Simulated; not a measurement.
# Quasiparticle gap of Te2Mo (P6_3/mmc), part 2 of 3

Wanted: the gap of Te2Mo (P6_3/mmc) with a many-body correction, and the time that it takes.

PBE, then G0W0 on it, plane waves, PAW. Known limits of the many-body steps: finite bands, screening cutoff and k mesh; no spin-orbit coupling in G0W0.

So far. Step 2 (The PBE band structure): Over mesh and path the gap is 0.709 eV, from k = Γ to k = (0.200, 0.200, 0.000). The least direct gap found is 1.041 eV, at k = (0.333, 0.333, 0.000). On the 12×12×2 mesh alone the same run gives 0.760 eV, so that mesh misses an edge of PBE: 0.760 − 0.709 = +0.051 eV.

### 3. One-shot GW

G0W0 replaces the xc potential by a self-energy built once from the orbitals of the start. Levels are corrected in the window of bands that the input names, at points of the mesh.

This step: G0W0 on PBE, plane waves, PAW.

File input.yaml:

```yaml
crystal:
  lattice:
    - [3.5182, 0.0, 0.0]
    - [-1.7591, 3.0468505756, 0.0]
    - [0.0, 0.0, 13.9736]
  atoms:
    - { symbol: Te, position: [0.3333333333, 0.6666666667, 0.621] }
    - { symbol: Te, position: [0.6666666667, 0.3333333333, 0.121] }
    - { symbol: Te, position: [0.3333333333, 0.6666666667, 0.879] }
    - { symbol: Te, position: [0.6666666667, 0.3333333333, 0.379] }
    - { symbol: Mo, position: [0.3333333333, 0.6666666667, 0.25] }
    - { symbol: Mo, position: [0.6666666667, 0.3333333333, 0.75] }
kpoints:
  mp_grid: { grid: [6, 6, 2] }
hamiltonian:
  xc: pbe
scf:
  occupations: { method: fixed }
gw:
  n_empty_bands: 962
  ecut_chi: 200.0
  qp_bands: [v2, c2]
  qp_kpoints: band_edges
  screening: { model: contour_deformation }
```

On the command line:

```sh
$ dft run input.yaml --threads 3 --pin off --max-ram 64512MiB --backend cuda --events-out ev --progress --plain --runs-dir out --devices 1 --max-vram 24GiB  # rebuilt from the run's record
```

Numbers of over 12 decimals in the logs are rounded to 6 here.

The program printed:

```text
GPUs: using 1 of 1 available (devices: 1).
[...]
GPU FFT provider: cuFFT
GPU libraries: cuBLAS 13.8.1, cuFFT 12.4.0, cuSOLVER 12.3.2
Crystal: 6 atoms, lattice volume = 149.789 Å³
Basis set: ecut = 420 eV, 2909 PW (Γ)
Bands: 56, of which v1, the nominal top of the filled ones, is band 46 counted from 1 (45 counted from 0)
Symmetry: 24 space group operations
[...]
k-points: 14 of 72
[...]
GPU buffer pool allocated for 55296 grid points (all kernels)
[...]
SCF iter   1: F=—  HF=-37833.381216 eV  |F-HF|=—  |Δ(HF+E_count)|=         —  Δρ=4.19e-3  dr2=8.71e-3  ethr=1.77e-3  ⟨swp⟩=5.0  Hψ=2460  notcnv=0  defer=95
[...]
SCF iter   7: F=-37833.393800 eV  HF=-37833.393800 eV  |F-HF|=1.89e-8  |Δ(HF+E_count)|=   3.60e-7  Δρ=4.25e-6  dr2=3.42e-8  ethr=1.09e-10  ⟨swp⟩=10.9  Hψ=2886  notcnv=0
SCF 1 converged in 7 iterations: F = -37833.393800 eV  dr2 = 3.42e-8
[...]
NSCF: frozen V_eff on 14 k-points
the band table was solved once the SCF had ended and its energy, with any forces and stress, was formed, with the checks that follow a solve (3063 applications of the Hamiltonian). They found nothing against the state; the energy, forces and stress were not computed again (output.eigenvalues in the input reference)
[...]
G₀W₀ screening: q 1/14
[... further progress lines ...]
SCF converged after 7 iterations
Free energy (F): -37833.393800 eV
[...]
Internal energy: -37833.393800 eV  (E = F + TS)
E sigma→0 (E₀):  -37833.393800 eV
Fermi energy:    12.476785 eV
[...]
--- Band table (eV; the first three rows and the last of 14) ---
  k-point 0: bands = [... 42 lower, 11.4630, 11.4630, 12.1533, 12.4768, 15.3790, 15.3790, 15.5118, 15.5118, ... 6 higher]
  k-point 1: bands = [... 42 lower, 11.4454, 11.4454, 12.3955, 12.3955, 15.4167, 15.4167, 15.4167, 15.4167, ... 6 higher]
  k-point 2: bands = [... 42 lower, 11.2493, 11.4875, 12.0321, 12.1938, 14.2805, 14.5480, 14.5744, 14.8163, ... 6 higher]
  k-point 13: bands = [... 42 lower, 10.4828, 10.4828, 12.2673, 12.2673, 13.4563, 13.4563, 14.1035, 14.1035, ... 6 higher]
--- G₀W₀: contour deformation, 8 samples at zero and on the imaginary axis and 1 off it, 72 q-points, 962 empty bands' worth ---
  eigenvalues of the whole cell's RPA ε∞ on this k-mesh (on a slab, of 1 + 4πα/V) = 10.6509, 19.5214, 19.5214; static W/v taken at q = 0 is 0.054330
  bands read: the sum over 1008 bands ends inside a degenerate multiplet in 2 slots, whose members it reads at an even weight; the widest, k=1: bands 1007 to 1010 (counted from 1) at 2/4 each
  gw.qp_kpoints: band_edges: 13 of 14 stored k-points solved, in 1 pass; an edge of the gap read off the rows below is read off those points alone
    valence top: of the k-points left out ik 5 came nearest to being solved in a further pass, in band 46 (counted from 1, as in the quasiparticle table): it holds the edge there only if its correction is more favourable than any solved in that band by at least 0.763 eV; those differ by 0.474 eV
    conduction bottom: of the k-points left out ik 5 came nearest to being solved in a further pass, in band 47 (counted from 1, as in the quasiparticle table): it holds the edge there only if its correction is more favourable than any solved in that band by at least 0.462 eV; those differ by 0.291 eV
    ik  band        ε_KS         Σx   Σc(E_QP)       V_xc       Z   E_QP_lin       E_QP  E_QP is
     0    45     12.1533   -16.2237     0.9512   -14.7039  0.7655    11.5777    11.5848  root
     0    46     12.4768   -18.8277     0.1694   -18.5220  0.7211    12.3402    12.3405  root
     0    47     15.3790   -12.6210    -4.2317   -16.8236  0.7288    15.3499    15.3498  root
     0    48     15.3790   -12.6210    -4.2317   -16.8236  0.7288    15.3499    15.3498  root
     1    45     12.3955   -18.2145     0.3726   -17.6124  0.7307    12.1652    12.1660  root
     1    46     12.3955   -18.2145     0.3726   -17.6124  0.7307    12.1652    12.1660  root
     1    47     15.4167   -12.5953    -4.2582   -16.8153  0.7259    15.3785    15.3785  root
     1    48     15.4167   -12.5953    -4.2582   -16.8153  0.7259    15.3785    15.3785  root
     2    45     12.0321   -18.6367     0.4897   -17.9967  0.7191    11.8814    11.8818  root
     2    46     12.1938   -16.2987     0.8765   -14.8737  0.7660    11.6392    11.6453  root
     2    47     14.2805   -13.0711    -4.1615   -17.2426  0.7245    14.2904    14.2904  root
     2    48     14.5480   -13.5327    -4.2242   -17.8596  0.7388    14.6509    14.6507  root
     3    45     12.0781   -17.8981     0.6073   -17.0180  0.7336    11.8039    11.8053  root
     3    46     12.0781   -17.8981     0.6073   -17.0180  0.7336    11.8039    11.8053  root
     3    47     14.4364   -13.2857    -4.1982   -17.5145  0.7247    14.4670    14.4669  root
     3    48     14.4364   -13.2857    -4.1982   -17.5145  0.7247    14.4670    14.4669  root
     4    45     11.5764   -17.8902     1.0235   -16.5541  0.7290    11.2608    11.2638  root
     4    46     11.7222   -18.2412     0.8799   -17.0914  0.7284    11.4504    11.4523  root
     4    47     13.5958   -14.0358    -4.1512   -18.3238  0.7159    13.7330    13.7326  root
     4    48     13.9727   -14.3824    -4.0603   -18.5414  0.7143    14.0717    14.0714  root
     6    45     11.8745   -16.5397     0.9172   -15.1507  0.7535    11.3975    11.4028  root
     6    46     12.1636   -17.0046     0.7542   -15.8132  0.7548    11.7226    11.7264  root
     6    47     13.7445   -16.0700    -4.3182   -20.6409  0.6958    13.9989    13.9972  root
     6    48     13.8032   -15.8020    -4.3555   -20.3909  0.6970    14.0381    14.0366  root
     7    45     12.0178   -16.7620     0.8337   -15.4738  0.7544    11.5589    11.5633  root
     7    46     12.0178   -16.7620     0.8337   -15.4738  0.7544    11.5589    11.5633  root
     7    47     13.7688   -15.9518    -4.3355   -20.5323  0.6963    14.0154    14.0138  root
     7    48     13.7688   -15.9518    -4.3355   -20.5323  0.6963    14.0154    14.0138  root
     8    45     11.6514   -18.9615     0.8355   -18.0162  0.7043    11.5413    11.5417  root
     8    46     11.8009   -19.0979     0.7590   -18.2049  0.7114    11.6664    11.6668  root
     8    47     13.3028   -13.1002    -3.6821   -16.8362  0.7348    13.3566    13.3566  root
     8    48     14.0464   -13.5678    -4.1390   -17.7758  0.7188    14.1156    14.1154  root
     9    45     11.7547   -18.9425     0.8000   -17.9955  0.7118    11.6072    11.6078  root
     9    46     11.7547   -18.9425     0.8000   -17.9955  0.7118    11.6072    11.6078  root
     9    47     13.5962   -13.5441    -3.8395   -17.4682  0.7321    13.6809    13.6807  root
     9    48     13.5962   -13.5441    -3.8395   -17.4682  0.7321    13.6809    13.6807  root
    10    45     11.9025   -17.6191     0.5343   -16.9074  0.7185    11.7245    11.7252  root
    10    46     12.0883   -18.1807     0.4359   -17.5799  0.7199    11.9228    11.9233  root
    10    47     13.5191   -14.2246    -3.9869   -18.3499  0.7159    13.6579    13.6575  root
    10    48     13.9718   -15.7208    -4.5650   -20.4942  0.6891    14.1819    14.1803  root
    11    45     11.9951   -17.9299     0.4840   -17.2784  0.7189    11.8270    11.8275  root
    11    46     11.9951   -17.9299     0.4840   -17.2784  0.7189    11.8270    11.8275  root
    11    47     13.7622   -14.5700    -4.1343   -18.8471  0.7109    13.9056    13.9051  root
    11    48     13.7622   -14.5700    -4.1343   -18.8471  0.7109    13.9056    13.9051  root
    12    45     12.1713   -17.8470     0.2171   -17.5288  0.7134    12.0701    12.0703  root
    12    46     12.4105   -18.5644     0.0341   -18.4557  0.7130    12.3358    12.3359  root
    12    47     13.4493   -15.3409    -4.1103   -19.6439  0.7039    13.6428    13.6420  root
    12    48     13.4493   -15.3409    -4.1103   -19.6439  0.7039    13.6428    13.6420  root
    13    45     12.2673   -18.0639     0.1234   -17.8507  0.7139    12.1775    12.1776  root
    13    46     12.2673   -18.0639     0.1234   -17.8507  0.7139    12.1775    12.1776  root
    13    47     13.4563   -15.3359    -4.1139   -19.6408  0.7041    13.6480    13.6472  root
    13    48     13.4563   -15.3359    -4.1139   -19.6408  0.7041    13.6480    13.6472  root
```

It took 64 s on 1 × NVIDIA H100 80GB HBM3 (shared by 3 runs) with 3 threads of AMD EPYC 7R13 (Zen 3), shared host; peak memory 4.2 GiB.

This step gave:

```yaml
bands_summed: 1008
rpa_eps_infinity_on_this_mesh_eigenvalues: 10.65, 19.52, 19.52
plane_waves_in_the_screening_matrix: 939
q_points_in_the_mesh: 72
g0w0_gap_over_the_corrected_points: 1.016 eV
k_of_the_valence_top: 0, 0, 0
k_of_the_conduction_bottom: 0.1667, 0.1667, 0
starting_gap_on_the_mesh: 0.8260 eV
z_at_the_valence_top: 0.7211
z_at_the_conduction_bottom: 0.7348
least_direct_g0w0_gap_over_the_corrected_points: 1.306 eV
```

Over 13 of 14 irreducible mesh points the G0W0 gap is 1.016 eV, from k = Γ to k = (0.167, 0.167, 0.000). The PBE gap of this run on the mesh is 0.826 eV. The two states that bound the G0W0 gap lie that far apart at the start, so the correction of the gap is 1.016 − 0.826 = +0.190 eV. The start of this run differs from the step before in mesh (12×12×2 and 6×6×2).

Labels follow the order of the start: v1 is the top filled band, c1 the lowest empty one; levels that stay degenerate share a row, the window can cut a multiplet, doubted levels are not marked in this list, bands outside the window were not corrected, and the list may be a part of the corrected levels. The levels before and after the correction (eV, zero at the valence-band top of each column):

```csv
,conduction bottom,valence top
Kohn-Sham,0.83,0.00
G0W0,1.02,0.00
```

```csv
,level,occupation,energy (eV)
Kohn-Sham,Γ v2,2,-0.323
Kohn-Sham,Γ v1,2,0.000
Kohn-Sham,Γ c1-c2,0,2.902
Kohn-Sham,(0.167 0.167 0) v2,2,-0.825
Kohn-Sham,(0.167 0.167 0) v1,2,-0.676
Kohn-Sham,(0.167 0.167 0) c1,0,0.826
Kohn-Sham,(0.167 0.167 0) c2,0,1.570
G0W0,Γ v2,2,-0.756
G0W0,Γ v1,2,0.000
G0W0,Γ c1-c2,0,3.009
G0W0,(0.167 0.167 0) v2,2,-0.799
G0W0,(0.167 0.167 0) v1,2,-0.674
G0W0,(0.167 0.167 0) c1,0,1.016
G0W0,(0.167 0.167 0) c2,0,1.775
```

The parts of the quasiparticle energy for the two states that bound the G0W0 gap, in eV on the run's own scale (QP = start + Σx + Σc − Vxc, with Σc at the quasiparticle energy):

```csv
edge,k,band,start,Σx,Σc,Vxc,Z,QP
valence top,Γ,46,12.477,−18.828,0.169,−18.522,0.721,12.341
conduction bottom,"(0.167, 0.167, 0.000)",47,13.303,−13.100,−3.682,−16.836,0.735,13.357
```

[end of part 2 of 3]

[Paths, hosts, dates, memory and timing lines, banners, echoed tables and standing remarks are left out of the program output.]

[Logs are printed without paths, hosts, clocks, repeated set-up lines and the standing remarks that a program may print on its own settings, such as how far it seeks lower states.]

[Runs of the session that timed out or met a known fault of the program may be left out.]

[Cells called generated may have been cut or substituted from an entry of the Crystallography Open Database or the Materials Project.]

[Hosts, paths, dates, database ids (printed as entryN), source tags and the programs' standing remarks are cut or masked in the printed files.]

[Where an RPA ε∞ is given, it is that of the G0W0 mesh and is not shown converged in it. Names of k-points follow the symmetry that the program found, which can be lower than the space group named. Band edges on a path are those of the sampled points; other points can move an edge, and change direct to indirect where valleys lie close.]

[Hybrid gaps are those of their k-mesh and are not shown converged in it.]
